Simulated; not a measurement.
# Quasiparticle gap of BeS (honeycomb bilayer)

How far does one-shot GW move the PBEsol gap of BeS (honeycomb bilayer)?

Program: an electronic-structure code. Level of theory: PBEsol, then G0W0 on it, plane waves, PAW. Results are calculated unless marked as measured.

Most raw output is cut from this account.

## 1. The starting structure

The cell holds 4 atoms: 2 Be and 2 S. Its edges and angles: a = 3.428 Å, b = 3.428 Å, c = 29.600 Å, α = 90.0°, β = 90.0°, γ = 120.0°. Regions: layer 1 (BeS-hc), 2 atoms (1 Be and 1 S); layer 2 (BeS-hc), 2 atoms (1 Be and 1 S). Vacuum lies along c.

The structure was relaxed with PBEsol-D3(BJ). The runs that relaxed it are not among those shown. The default PAW set here is soft_2. Its files were made with PBE. The Coulomb interaction is cut off across the vacuum.

## 2. The PBEsol band structure

Levels along a band path and on the mesh show where this functional puts the band edges.

This step: DFT, PBEsol, plane waves, PAW.

input.yaml

```yaml
crystal:
  lattice:
    - [3.4279533215, 0.0, 0.0]
    - [-1.7139766608, 2.9686946594, 0.0]
    - [0.0, 0.0, 29.6]
  atoms:
    - { symbol: Be, position: [0.3333333333, 0.6666666667, 0.4498590518] }
    - { symbol: S, position: [0.6666666667, 0.3333333333, 0.4460647777] }
    - { symbol: Be, position: [0.6666666667, 0.3333333333, 0.5462707596] }
    - { symbol: S, position: [0.0, 0.0, 0.5539352223] }
  periodic: [true, true, false]
kpoints:
  mp_grid: { grid: [6, 6, 1] }
  band_path:
    path:
      - [0, 0, 0]
      - [0.5, 0, 0]
      - [0.3333333333333, 0.3333333333333, 0]
      - [0, 0, 0]
    npoints: 10
hamiltonian:
  xc: pbesol
scf:
  occupations: { method: fermi_dirac, width: 0.02 }
  n_extra_bands: 5
output:
  eigenvalues: true
  write_density: true
  write_potential: true
  elf: true
  volumetric_format: npy
```

Started as:

```bash
> dft run input.yaml --threads 4 --pin off --max-ram 17510MiB --backend cpu --events-out ev --progress --plain --runs-dir out
```

It took 2.6 s on 4 threads of Arm Neoverse V1, shared host; peak memory 0.45 GiB.

Numbers from this step:

* filled bands: 8
* gap: 3.496 eV
* valence top at: K
* conduction bottom at: M
* least direct gap: 3.625 eV
* cell height: 29.60 Å
* thickness between outer atoms: 3.193 Å
* ionisation potential (top face): 6.969 eV
* electron affinity (top face): 3.473 eV

Over mesh and path the gap is 3.496 eV, from k = (0.333, 0.333, 0.000) to k = (0.500, 0.000, 0.000). The least direct gap found is 3.625 eV, at k = (0.333, 0.333, 0.000). The program's warnings for this run: xc potential rough in thin density.

The electronic bands at the labelled points (eV, zero at the top of the highest nominally filled band; v1 is the highest filled band, c1 the lowest empty one):

```csv
point,v4,v3,v2,v1,c1,c2,c3,c4
Γ,-1.21,-1.19,-0.30,-0.30,4.82,5.84,5.84,5.94
halfway,-2.41,-2.07,-1.13,-0.59,4.94,5.39,5.95,6.54
M,-2.69,-1.74,-1.34,-0.19,3.50,4.61,5.04,5.78
halfway,-3.47,-2.57,-1.15,-0.09,3.65,4.98,6.09,7.19
K,-3.70,-3.67,-0.91,0.00,3.63,4.91,7.50,8.16
halfway,-2.62,-2.31,-1.68,-0.44,5.36,5.81,6.15,6.80
Γ,-1.21,-1.19,-0.30,-0.30,4.82,5.84,5.84,5.94
```

Valence density in the ca plane at fractional y = 0.333, with atoms of S and Be within 0.2 Å of it. It is the smooth field of the valence electrons, not physical close to the nuclei.

Ten even steps from '0' (0.0 e/Å³) to '9' (1.1 e/Å³), each cell a mean:
```
00000000000000000001367531001233100000000000
00000000000000000013799952001122100000000000
00000000000000000014962872100001100000000000
00000000000000000013886962101111100000000000
00000000000000000002599841001222100000000000
00000000000000000001245320001233210000000000
00000000000000000000112110001244210000000000
00000000000000000000011100001244210000000000
00000000000000000000123210001233210000000000
```
Columns run along c (16.0 Å, from fractional 0.18 to 0.72 of the cell), rows up along a (3.4 Å). Atoms in or near the plane, at fractional coordinates: S at (0.45, 0.67), Be at (0.55, 0.67).

ELF in the ca plane at fractional y = 0.333, with atoms of S and Be within 0.2 Å of it. It is the smooth field of the valence electrons, not physical close to the nuclei.

Values, 5 rows by 16 columns, each cell a mean:
```
0.00 0.00 0.00 0.00 0.00 0.06 0.48 0.81 0.79 0.34 0.38 0.53 0.21 0.02 0.00 0.00
0.00 0.00 0.00 0.00 0.00 0.13 0.64 0.66 0.47 0.48 0.06 0.05 0.07 0.01 0.00 0.00
0.00 0.00 0.00 0.00 0.00 0.07 0.50 0.81 0.78 0.36 0.36 0.49 0.20 0.02 0.00 0.00
0.00 0.00 0.00 0.00 0.00 0.01 0.12 0.45 0.50 0.13 0.58 0.74 0.44 0.06 0.00 0.00
0.00 0.00 0.00 0.00 0.00 0.01 0.10 0.41 0.47 0.12 0.58 0.74 0.45 0.06 0.00 0.00
```
Columns run along c (16.0 Å, from fractional 0.18 to 0.72 of the cell), rows up along a (3.4 Å). Atoms in or near the plane, at fractional coordinates: S at (0.45, 0.67), Be at (0.55, 0.67).

## 3. The quasiparticle correction

G0W0 replaces the xc potential by a self-energy built once from the orbitals of the start. Levels are corrected in the window of bands that the input names, at points of the mesh.

This step: G0W0 on PBEsol, plane waves, PAW.

input.yaml, the sections that differ from step 2:

```yaml
kpoints:
  mp_grid: { grid: [6, 6, 1] }
scf:
  occupations: { method: fixed }
  convergence: { dr2_threshold: 1.0e-10 }
gw:
  n_empty_bands: 444
  ecut_chi: 75.0
  qp_bands: [v2, c2]
  qp_kpoints: band_edges
  screening: { model: contour_deformation }
# crystal, hamiltonian: as in step 2
# output: removed
```

Run time: 2.8 min. Hardware: 4 threads; peak memory 4 GiB; 11 min of CPU time.

Numbers from this step:

```yaml
bands_summed: 452
plane_waves_in_the_screening_matrix: 479
q_points_in_the_mesh: 36
g0w0_gap_over_the_corrected_points: 5.607 eV
k_of_the_valence_top: 0.3333, 0.3333, 0
k_of_the_conduction_bottom: 0, -0.5, 0
starting_gap_on_the_mesh: 3.496 eV
z_at_the_valence_top: 0.7689
z_at_the_conduction_bottom: 0.8083
least_direct_g0w0_gap_over_the_corrected_points: 5.755 eV
```

Over all 7 irreducible mesh points the G0W0 gap is 5.607 eV, from k = (0.333, 0.333, 0.000) to k = (0.000, -0.500, 0.000). The PBEsol gap of this run on the mesh is 3.496 eV. The two states that bound the G0W0 gap lie that far apart at the start, so the correction of the gap is 5.607 − 3.496 = +2.111 eV.

Labels follow the order of the start: v1 is the top filled band, c1 the lowest empty one; levels that stay degenerate share a row, the window can cut a multiplet, doubted levels are not marked in this list, bands outside the window were not corrected, and the list may be a part of the corrected levels. The levels before and after the correction (eV, zero at the valence-band top of each column):

```csv
,conduction bottom,valence top
Kohn-Sham,3.50,0.00
G0W0,5.61,0.00
```

```csv
,level,occupation,energy (eV)
Kohn-Sham,(0 -0.5 0) v2,2,-1.344
Kohn-Sham,(0 -0.5 0) v1,2,-0.194
Kohn-Sham,(0 -0.5 0) c1,0,3.496
Kohn-Sham,(0 -0.5 0) c2,0,4.612
Kohn-Sham,(0.333 0.333 0) v2,2,-0.906
Kohn-Sham,(0.333 0.333 0) v1,2,0.000
Kohn-Sham,(0.333 0.333 0) c1,0,3.625
Kohn-Sham,(0.333 0.333 0) c2,0,4.912
G0W0,(0 -0.5 0) v2,2,-1.351
G0W0,(0 -0.5 0) v1,2,-0.187
G0W0,(0 -0.5 0) c1,0,5.607
G0W0,(0 -0.5 0) c2,0,6.927
G0W0,(0.333 0.333 0) v2,2,-0.871
G0W0,(0.333 0.333 0) v1,2,0.000
G0W0,(0.333 0.333 0) c1,0,5.755
G0W0,(0.333 0.333 0) c2,0,7.101
```

The parts of the quasiparticle energy for the two states that bound the G0W0 gap, in eV on the run's own scale (QP = start + Σx + Σc − Vxc, with Σc at the quasiparticle energy):

```
             edge                       k  band   start       Σx      Σc      Vxc      Z      QP
      valence top   (0.333, 0.333, 0.000)     8  −6.460  −17.399   2.034  −14.185  0.769  −7.640
conduction bottom  (0.000, -0.500, 0.000)     9  −2.964   −5.102  −3.377   −9.411  0.808  −2.033
```

## 4. Spin-orbit coupling in PBEsol

This run has two-component orbitals with spin-orbit coupling.

This step: DFT, PBEsol with spin-orbit coupling, plane waves, PAW.

input.yaml, the sections that differ from step 3:

```yaml
kpoints:
  mp_grid: { grid: [6, 6, 1] }
  band_path:
    path: [[0.0, 0.0, 0.0], [0.5, 0.0, 0.0], [0.3333333333, 0.3333333333, 0.0]]
    npoints: 1
scf:
  occupations: { method: fixed }
  n_extra_bands: 10
magnetization:
  noncollinear: true
  spin_orbit: true
output:
  eigenvalues: true
# crystal, hamiltonian: as in step 3
# gw: removed
```

The job ended after 7.6 s (4 threads; peak memory 0.97 GiB; 29 s of CPU time).

Numbers from this step:

- gap: 3.496 eV
- valence top at: K
- conduction bottom at: M
- least direct gap: 3.624 eV
- cell height: 29.60 Å
- thickness between outer atoms: 3.193 Å
- ionisation potential (top face): 6.969 eV
- electron affinity (top face): 3.473 eV

Over mesh and listed points the gap is 3.496 eV, from k = (0.333, 0.333, 0.000) to k = (0.500, 0.000, 0.000). The least direct gap found is 3.624 eV, at k = (0.333, 0.333, 0.000). PBEsol+SOC against PBEsol: 3.496 − 3.496 = +0.000 eV, with the same mesh, set of files (read in its fully relativistic form for the spin-orbit run) and cutoff, and both edges at the same k points. The spin-orbit run sees mesh and listed points alone, so its gap is an upper bound: the coupling can move an edge off these points, the more so as this crystal has no centre of inversion, and the change over the zone, its sign included where it is small, is not known.

## 5. The runs together

Each gap is the least one over the points named; times are wall times on shared hosts, not benchmarks. A G0W0 time includes the run's own self-consistent start. Runs with listed points see these and the mesh alone, so an edge that moves elsewhere is missed. Rows marked * are further runs, not shown as steps, whose inputs differ from the G0W0 step on the same start in the columns given; solver thresholds can differ too. Symmetry makes (0.500, 0.000, 0.000) and (0.000, -0.500, 0.000) one point.

```
       level   mesh       files, cutoff  bands summed, screening                         points  gap (eV)            valence top       conduction bottom  least direct gap (eV)     time
      PBEsol  6×6×1  soft_2 PAW, 420 eV                        -                  mesh and path     3.496  (0.333, 0.333, 0.000)   (0.500, 0.000, 0.000)                  3.625    2.6 s
  PBEsol+SOC  6×6×1  soft_2 PAW, 420 eV                        -         mesh and listed points     3.496  (0.333, 0.333, 0.000)   (0.500, 0.000, 0.000)                  3.624    7.6 s
G0W0@PBEsol*  6×6×1  soft_2 PAW, 420 eV               187, 41 eV  all 7 irreducible mesh points     5.520  (0.333, 0.333, 0.000)  (0.000, -0.500, 0.000)                  5.661     31 s
 G0W0@PBEsol  6×6×1  soft_2 PAW, 420 eV               452, 75 eV  all 7 irreducible mesh points     5.607  (0.333, 0.333, 0.000)  (0.000, -0.500, 0.000)                  5.755  2.8 min
```

## 6. Results

- PBEsol gap over mesh and path: 3.496 eV, from k = (0.333, 0.333, 0.000) to k = (0.500, 0.000, 0.000)
- G0W0@PBEsol gap over all 7 irreducible mesh points: 5.607 eV, from k = (0.333, 0.333, 0.000) to k = (0.000, -0.500, 0.000)
- PBEsol+SOC gap over mesh and listed points: 3.496 eV
- GW settings: 6×6×1 mesh, 444 empty bands, screening to 75 eV
- known limits: finite bands, screening cutoff and k mesh; no spin-orbit coupling in G0W0

**Reading.** Over all 7 irreducible mesh points the G0W0 gap is 5.607 eV, from k = (0.333, 0.333, 0.000) to k = (0.000, -0.500, 0.000). The PBEsol gap of this run on the mesh is 3.496 eV. The two states that bound the G0W0 gap lie that far apart at the start, so the correction of the gap is 5.607 − 3.496 = +2.111 eV. The valence state moves by −7.640 − (−6.460) = −1.180 eV and the conduction state by −2.033 − (−2.964) = +0.931 eV, on the run's own scale; with 187 bands the edge states move by −0.937 and +1.086 eV, so the split between the edges depends on the bands and cutoff. Both edges that PBEsol shows over mesh and path lie at k points where levels were corrected. Levels at other points were not corrected, so a lower G0W0 gap elsewhere in the zone is not ruled out. From 187 bands and 41 eV to 452 bands and 75 eV the gap moves by 5.607 − 5.520 = +0.087 eV; bands and screening cutoff rise together, so their parts are not told apart. Two runs can't test a law of convergence, so the limit is not known. PBEsol+SOC against PBEsol: 3.496 − 3.496 = +0.000 eV, with the same mesh, set of files (read in its fully relativistic form for the spin-orbit run) and cutoff, and both edges at the same k points. The spin-orbit run sees mesh and listed points alone, so its gap is an upper bound: the coupling can move an edge off these points, the more so as this crystal has no centre of inversion, and the change over the zone, its sign included where it is small, is not known. What spin-orbit coupling does to the G0W0 levels was not computed, so no sum with the G0W0 gap is formed. The G0W0 runs are scalar-relativistic. No pair of G0W0 runs that differ in the mesh alone is shown (6×6×1 is a supercell whose nearest images lie 21 Å apart), so the error from the mesh is not known here. G0W0 is shown with one set of atomic data (soft_2 PAW), so the error from the files is not known here.

[Paths, hosts, dates, memory and timing lines, banners, echoed tables and standing remarks are left out of the program output.]

[Logs are printed without paths, hosts, clocks, repeated set-up lines and the standing remarks that a program may print on its own settings, such as how far it seeks lower states.]

[Runs of the session that timed out or met a known fault of the program may be left out.]

[Cells called generated may have been cut or substituted from an entry of the Crystallography Open Database or the Materials Project.]

[Hosts, paths, dates, database ids (printed as entryN), source tags and the programs' standing remarks are cut or masked in the printed files.]
